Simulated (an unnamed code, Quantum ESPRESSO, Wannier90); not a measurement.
# straight Ru chain, spacing 2.43 Å: Wannier functions and conductance, part 5 of 6

Wanted: localised orbitals and the quantum conductance of this wire: straight Ru chain, spacing 2.43 Å.

Quantum ESPRESSO 7.5 and Wannier90 3.1.0; plane-wave DFT, PBE, GBRV ultrasoft pseudopotentials; cross-check by the unnamed code with PAW datasets.

So far. Step 9 (Localisation, bands and conductance): Disentanglement stopped at its cap on iterations, so these spreads are not final. Step 9 (Localisation, bands and conductance): At least 1 of the functions sits far from every atom, off the bonds: the outer window has let in states of the vacuum, so the basis is not the atomic one that was projected.

## (11) Overlaps and projections

The follow-up step for that run.

Contents of wan_w.p2w.in:

```
&inputpp
  prefix = 'nscf'
  outdir = './out'
  seedname = 'wan_w'
  write_mmn = .true.
  write_amn = .true.
  write_unk = .false.
/
```

Run with:

```console
OMP_NUM_THREADS=1 mpirun -n 4 pw2wannier90.x -in wan_w.p2w.in > wan_w.p2w.out
```

## (12) Wannier functions and transport, with dis_froz_max − E_F = 0.0

A sensitivity test on the input.

Contents of wan_w.win:

```
num_wann = 9
num_bands = 37
num_iter = 200
num_print_cycles = 20
conv_tol = 1e-8
conv_window = 5
guiding_centres = true
dis_num_iter = 1500
dis_conv_tol = 1e-8
dis_win_min = -13.5209
dis_win_max = 17.4791
dis_froz_max = -2.5209
search_shells = 120
fermi_energy = -2.5209

transport = true
transport_mode = bulk
one_dim_axis = z
dist_cutoff = 16.91
dist_cutoff_mode = one_dim
tran_win_min = -4.0
tran_win_max = 2.0
tran_energy_step = 0.02

bands_plot = true
bands_num_points = 96
begin kpoint_path
G 0.0 0.0 0.0 Z 0.0 0.0 0.5
end kpoint_path

begin projections
Ru:s;p;d
end projections

begin unit_cell_cart
ang
  8.0000000000 0.0000000000 0.0000000000
  0.0000000000 8.0000000000 0.0000000000
  0.0000000000 0.0000000000 2.4300000000
end unit_cell_cart

begin atoms_frac
  Ru 0.0000000000 0.0000000000 0.0000000000
end atoms_frac

mp_grid = 1 1 14
begin kpoints
  0.0 0.0 0.0000000000
  0.0 0.0 0.0714285714
  0.0 0.0 0.1428571429
  0.0 0.0 0.2142857143
  0.0 0.0 0.2857142857
  0.0 0.0 0.3571428571
  0.0 0.0 0.4285714286
  0.0 0.0 0.5000000000
  0.0 0.0 0.5714285714
  0.0 0.0 0.6428571429
  0.0 0.0 0.7142857143
  0.0 0.0 0.7857142857
  0.0 0.0 0.8571428571
  0.0 0.0 0.9285714286
end kpoints
```

Run with:

```console
OMP_NUM_THREADS=1 wannier90.x wan_w > wan_w.run.log
```

The log of the run:

```text
[banner, memory and clock lines left out]
+---------------------------------------------------+
             |                                                   |
             |                   WANNIER90                       |
             |                                                   |
             +---------------------------------------------------+
             |                                                   |
             |        Welcome to the Maximally-Localized         |
             |        Generalized Wannier Functions code         |
             |                             |
             |                                                   |
             |                                                   |
             |  Wannier90 Developer Group:                       |
             |    Giovanni Pizzi    (EPFL)                       |
             |    Valerio Vitale    (Cambridge)                  |
             |    David Vanderbilt  (Rutgers University)         |
             |    Nicola Marzari    (EPFL)                       |
             |    Ivo Souza         (Universidad del Pais Vasco) |
             |    Arash A. Mostofi  (Imperial College London)    |
             |    Jonathan R. Yates (University of Oxford)       |
             |                                                   |
             |  For the full list of Wannier90 3.x authors,      |
             |  please check the code documentation and the      |
             |  README on the GitHub page of the code            |
             |                                                   |
             |                                                   |
             |                                                   |
             |  [ref] "Wannier90 as a community code:            |
             |        new features and applications",            |
             |        165902 (2020).                             |
             |            |
             |                                                   |
             |  in any publications arising from the use of      |
             |                                                   |
             |  [ref] "Maximally Localized Generalised Wannier   |
             |         Functions for Composite Energy Bands"     |
             |         N. Marzari and D. Vanderbilt              |
             |         Phys. Rev. B 56 12847 (1997)              |
             |                                                   |
             |  [ref] "Maximally Localized Wannier Functions     |
             |         for Entangled Energy Bands"               |
             |         I. Souza, N. Marzari and D. Vanderbilt    |
             |         Phys. Rev. B 65 035109 (2001)             |
             |                                                   |
             |                                                   |
             | Copyright (c) 1996-2020                           |
             |        The Wannier90 Developer Group and          |
             |        individual contributors                    |
             |                                                   |
             |      Release: 3.1.0        5th March    2020      |
             |                                                   |
             | This program is free software; you can            |
             | redistribute it and/or modify it under the terms  |
             | of the GNU General Public License as published by |
             | the Free Software Foundation; either version 2 of |
             | the License, or (at your option) any later version|
             |                                                   |
             | This program is distributed in the hope that it   |
             | will be useful, but WITHOUT ANY WARRANTY; without |
             | even the implied warranty of MERCHANTABILITY or   |
             | FITNESS FOR A PARTICULAR PURPOSE. See the GNU     |
             | General Public License for more details.          |
             |                                                   |
             | You should have received a copy of the GNU General|
             | Public License along with this program; if not,   |
             | write to the Free Software Foundation, Inc.,      |
             | 675 Mass Ave, Cambridge, MA 02139, USA.           |
             |                                                   |
             +---------------------------------------------------+
             +---------------------------------------------------+

 ******************************************************************************
 * -> Using CODATA 2006 constant values                                       *
 *    (                      *
 * -> Using Bohr value from CODATA                                            *
 ******************************************************************************

 Running in serial (with parallel executable)

                                    ------
                                    SYSTEM
                                    ------

                              Lattice Vectors (Ang)
                    a_1     8.000000   0.000000   0.000000
                    a_2     0.000000   8.000000   0.000000
                    a_3     0.000000   0.000000   2.430000

                   Unit Cell Volume:     155.52000  (Ang^3)

                        Reciprocal-Space Vectors (Ang^-1)
                    b_1     0.785398   0.000000   0.000000
                    b_2     0.000000   0.785398   0.000000
                    b_3     0.000000   0.000000   2.585673

 *----------------------------------------------------------------------------*
 |   Site       Fractional Coordinate          Cartesian Coordinate (Ang)     |
 +----------------------------------------------------------------------------+
 | Ru   1   0.00000   0.00000   0.00000   |    0.00000   0.00000   0.00000    |
 *----------------------------------------------------------------------------*
                                ------------
                                K-POINT GRID
                                ------------

             Grid size =  1 x  1 x 14      Total points =   14

 *---------------------------------- MAIN ------------------------------------*
 |  Number of Wannier Functions               :                 9             |
 |  Number of Objective Wannier Functions     :                 9             |
 |  Number of input Bloch states              :                37             |
 |  Output verbosity (1=low, 5=high)          :                 1             |
[...]
Delta: O_D= -0.1765503E-01 O_OD= -0.1162070E+00 O_TOT= -0.1338620E+00 <-- DLTA
 Cycle:     40
[...]
Sum of centres and spreads ( -0.021000,  0.234623, -3.644618 )    12.02685800

     40    -0.114E-02     0.1031021637       12.0268580126       2.46  <-- CONV
        O_D=      0.0227346 O_OD=      2.4379675 O_TOT=     12.0268580 <-- SPRD
 Delta: O_D=  0.5978381E-04 O_OD= -0.1199238E-02 O_TOT= -0.1139454E-02 <-- DLTA
 Cycle:     60
[...]
Sum of centres and spreads ( -0.192347,  0.231034, -3.644769 )    11.96473536

     60    -0.506E-02     0.2191444326       11.9647353675       2.48  <-- CONV
        O_D=      0.0279915 O_OD=      2.3705880 O_TOT=     11.9647354 <-- SPRD
 Delta: O_D=  0.2834038E-03 O_OD= -0.5345825E-02 O_TOT= -0.5062421E-02 <-- DLTA
 Cycle:     80
[...]
Sum of centres and spreads ( -0.162370,  0.231908, -3.644754 )    11.75488970

     80    -0.208E-02     0.1555674287       11.7548897099       2.49  <-- CONV
        O_D=      0.0398332 O_OD=      2.1489007 O_TOT=     11.7548897 <-- SPRD
 Delta: O_D= -0.3591560E-03 O_OD= -0.1725258E-02 O_TOT= -0.2084414E-02 <-- DLTA
 Cycle:    100
[...]
Sum of centres and spreads ( -0.102199,  0.241620, -3.644648 )    11.69293569

    100    -0.702E-02     0.2256066834       11.6929356990       2.50  <-- CONV
        O_D=      0.0306301 O_OD=      2.0961497 O_TOT=     11.6929357 <-- SPRD
 Delta: O_D= -0.1145733E-02 O_OD= -0.5872949E-02 O_TOT= -0.7018682E-02 <-- DLTA

 Writing checkpoint file wan_w.chk... done

 Cycle:    120
[...]
Sum of centres and spreads ( -0.056701,  0.232889, -3.644740 )    11.61260405

    120    -0.176E-02     0.1250515811       11.6126040561       2.52  <-- CONV
        O_D=      0.0256347 O_OD=      2.0208134 O_TOT=     11.6126041 <-- SPRD
 Delta: O_D= -0.2921503E-05 O_OD= -0.1760798E-02 O_TOT= -0.1763719E-02 <-- DLTA
 Cycle:    140
[...]
Sum of centres and spreads ( -0.019474,  0.233213, -3.644740 )    11.56670683

    140    -0.617E-03     0.0880453432       11.5667068394       2.53  <-- CONV
        O_D=      0.0249081 O_OD=      1.9756429 O_TOT=     11.5667068 <-- SPRD
 Delta: O_D= -0.6721807E-04 O_OD= -0.5496762E-03 O_TOT= -0.6168942E-03 <-- DLTA
 Cycle:    160
[...]
Sum of centres and spreads ( -0.004792,  0.235188, -3.644724 )    11.55660741

    160    -0.338E-03     0.0582201166       11.5566074188       2.54  <-- CONV
        O_D=      0.0256389 O_OD=      1.9648126 O_TOT=     11.5566074 <-- SPRD
 Delta: O_D=  0.7339274E-04 O_OD= -0.4114657E-03 O_TOT= -0.3380729E-03 <-- DLTA
 Cycle:    180
[...]
Sum of centres and spreads ( -0.000641,  0.233279, -3.644738 )    11.55446360

    180    -0.243E-04     0.0140416701       11.5544636131       2.56  <-- CONV
        O_D=      0.0257784 O_OD=      1.9625293 O_TOT=     11.5544636 <-- SPRD
 Delta: O_D=  0.1200097E-04 O_OD= -0.3633141E-04 O_TOT= -0.2433044E-04 <-- DLTA
 Cycle:    200
[...]
Sum of centres and spreads (  0.001639,  0.233251, -3.644738 )    11.55399392

    200    -0.558E-05     0.0083600993       11.5539939257       2.57  <-- CONV
        O_D=      0.0259915 O_OD=      1.9618465 O_TOT=     11.5539939 <-- SPRD
 Delta: O_D= -0.2520683E-05 O_OD= -0.3062236E-05 O_TOT= -0.5582919E-05 <-- DLTA

 Writing checkpoint file wan_w.chk... done

 Final State
[...]
WF centre and spread    2  (  0.009402,  0.078773, -3.644814 )     1.78042156
  WF centre and spread    3  ( -0.837520,  0.002794, -0.000110 )     1.47512285
  WF centre and spread    4  (  0.010034,  1.612638,  0.000258 )     1.71425406
  WF centre and spread    5  (  0.000717,  0.020792,  0.000122 )     0.83285218
  WF centre and spread    6  ( -0.001953, -0.000003,  0.000121 )     0.85508501
  WF centre and spread    7  (  0.000041, -0.011491, -0.000154 )     0.86492718
  WF centre and spread    8  (  0.824481, -0.004512, -0.000366 )     1.46454497
  WF centre and spread    9  ( -0.001850,  0.001716, -0.000001 )     0.90269448
  Sum of centres and spreads (  0.001639,  0.233251, -3.644738 )    11.55399392

         Spreads (Ang^2)       Omega I      =     9.566155888
        ================       Omega D      =     0.025991523
                               Omega OD     =     1.961846515
    Final Spread (Ang^2)       Omega Total  =    11.553993926

 Writing checkpoint file wan_w.chk... done

 *---------------------------------------------------------------------------*
 |                               PLOTTING                                    |
 *---------------------------------------------------------------------------*

 Translated centres
    translation centre in fractional coordinate:  0.000000  0.000000  0.000000
  WF centre     1  ( -0.001712, -1.467457,  0.000206 )
  WF centre     2  (  0.009402,  0.078773, -1.214814 )
  WF centre     3  ( -0.837520,  0.002794, -0.000110 )
  WF centre     4  (  0.010034,  1.612638,  0.000258 )
  WF centre     5  (  0.000717,  0.020792,  0.000122 )
  WF centre     6  ( -0.001953, -0.000003,  0.000121 )
  WF centre     7  (  0.000041, -0.011491, -0.000154 )
  WF centre     8  (  0.824481, -0.004512, -0.000366 )
  WF centre     9  ( -0.001850,  0.001716, -0.000001 )

 Calculating interpolated band-structure

 *---------------------------------------------------------------------------*
 |                              TRANSPORT                                    |
 *---------------------------------------------------------------------------*

 Calculation of Quantum Conductance and DoS: bulk mode

 Maximum imaginary part of the real-space Hamiltonian:     0.048358

     Maximum real part of the real-space Hamiltonian at each lattice point
            Lattice point R           Max |H_ij(R)|
                  -8                     0.000000
                  -7                     0.002425
                  -6                     0.002458
                  -5                     0.003201
                  -4                     0.003657
                  -3                     0.054603
                  -2                     0.398186
                  -1                     2.247051
                   0                     3.679140
                   1                     2.247051
                   2                     0.398186
                   3                     0.054603
                   4                     0.003657
                   5                     0.003201
                   6                     0.002458
                   7                     0.002425
                   8                     0.000000

 Number of unit cells inside the principal layer:     7
 Number of Wannier Functions inside the principal layer:    63

 Calculating quantum conductance and density of states... done

 All done: wannier90 exiting
[key lines of the parts left out:]
|  Fermi energy (eV)                         :            -2.521             |
```

The total spread is 11.6 against 11.7 Å². Between −2 and 1.5 eV the channel count differs from the first run's at 1 % of the energies, and at the Fermi level it is 6 against 6.

(Continued in part 6 of 6.)

[Logs are printed without paths, hosts, clocks, repeated set-up lines and the standing remarks that a program may print on its own settings, such as how far it seeks lower states.]

[Hosts, paths, dates, database ids (printed as entryN), source tags and the programs' standing remarks are cut or masked in the printed files.]

[Maps of the electrostatic potential energy from the unnamed code leave out the sawtooth potential of an applied field or a dipole correction, so their vacuum need not be flat; planar profiles and work functions include it.]
